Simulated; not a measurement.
# Calculated records

### Phonon-limited resistivity of CaZnNi in the AlB2 type

It takes space group P-6m2 (No. 187, hexagonal). The conventional cell has a = 4.205 Å, b = 4.205 Å, c = 3.908 Å, α = 90.00°, β = 90.00°, γ = 120.00°. Nearest to Ca lie 6 Ni at 3.12 Å and 6 Zn at 3.12 Å. Nearest to Zn lie 3 Ni at 2.43 Å and 6 Ca at 3.12 Å. Ni has 3 Zn at 2.43 Å and 6 Ca at 3.12 Å nearest. Farther neighbours are not listed.

```yaml
method: DFT PBE, scalar-relativistic, plane waves, PAW; PAW set soft_1
program: unnamed code
settings_of_one_run: cutoff 420 eV, 9×9×8 k-mesh, Methfessel-Paxton occupations, smearing width 0.2 eV, 12×12×12 scattering mesh, 3×3×2 q-mesh, PAW set soft 1
cost: 9 runs, 28 min in all on 4 threads of Arm Neoverse V2, shared host (the runs of this entry)
notes: The structure was built from a prototype and need not be the compound’s stable phase. In doubt: the program doubts the meshes or the phonons of the coupling sums (in some of the runs), which bears on λ, Tc and transport values. This run has no spin polarisation, although Ni can carry a moment. The program’s warnings: eigensolver not converged and phonon interpolation lacks quadrupole term. The resistivity is not converged: the component that moves most changes by 15 % between the two finest meshes at 300 K. The structure is a hand-built model. In the run quoted no mode is imaginary at the wavevectors of the 3×3×2 mesh; wavevectors off that mesh are interpolated. Only scattering by harmonic phonons counts; impurities, grain boundaries and thermal expansion are left out. The structure was built by hand as an ordered model, and its stability against other phases was not tested.
run: PBE, q 3×3×2, k 9×9×8, scattering 12×12×12
coupling_constant_lambda: 0.282
log_mean_phonon_energy_omega_log: 10.3 meV
states_at_the_fermi_level: 0.793 states/eV/spin/cell
drude_plasma_energy: 5.79, 5.79, 4.02 eV (xx, yy, zz)
hall_coefficient_at_300_k: -17, -17, -11 (field along x, y, z) × 10⁻¹¹ m³/C
change_between_its_two_finest_scattering_meshes: λ 20 %, resistivity at 300 K 15 %
time_of_that_run: 11 min
```

On the last rung that gave a resistivity at the base settings (q 3×3×2, k 9×9×8, scattering 12×12×12), CaZnNi in the AlB2 type has λ = 0.28 and a phonon-limited resistivity of 15.2 μΩ cm at 300 K.

[Logs are printed without paths, hosts, clocks, repeated set-up lines and the standing remarks that a program may print on its own settings, such as how far it seeks lower states.]

[Hosts, paths, dates, database ids (printed as entryN), source tags and the programs' standing remarks are cut or masked in the printed files.]
